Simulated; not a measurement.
Records of electronic-structure calculations.

K2AlGaO4 (built on the sites of a database entry of KAlO2): the cell at rest. Symmetry: F-43m, No. 216, cubic system. Conventional cell: a = 8.064 Å, b = 8.064 Å, c = 8.064 Å, α = 90.00°, β = 90.00°, γ = 90.00°. K has 12 O at 3.35 Å and 4 Ga at 3.49 Å and 4 K at 3.49 Å nearest. K has 12 O at 3.34 Å and 4 Al at 3.49 Å and 4 K at 3.49 Å nearest. Nearest to Ga lie 4 O at 1.78 Å. Nearest to Al lie 4 O at 1.71 Å. O has 1 Al at 1.71 Å and 1 Ga at 1.78 Å and 6 K at 3.34 to 3.35 Å nearest. Farther neighbours and most contacts between anions are not listed. The calculation used DFT LDA, scalar-relativistic, plane waves, PAW, with cutoff 420 eV, 4×4×4 k-mesh, fixed occupations in one of its runs. The space group after relaxation (within 0.01 Å) is F-43m, the lattice constant a is 8.064 Å and the lattice constant b is 8.064 Å. The lattice constant c is 8.064 Å and the volume per atom is 16.4 Å³. The gap on the k-mesh is 2.67 eV. It took 4 runs, 12 s in all on 8 threads of Intel Xeon Platinum 8488C (Sapphire Rapids), shared host (the runs of this entry). The largest force component left is 0.020 meV/Å and the pressure is 0.002 GPa, within the tolerances set. The cell now holds 16.38 Å³/atom. The relaxation keeps the symmetry of its start, so it says nothing on stability against lower symmetry. The structure was built from a prototype and need not be the compound's stable phase. The starting cell was built on a prototype and not taken from a measurement, so the phase need not exist.

[Hosts, paths, dates, database ids (printed as entryN), source tags and the programs' standing remarks are cut or masked in the printed files.]
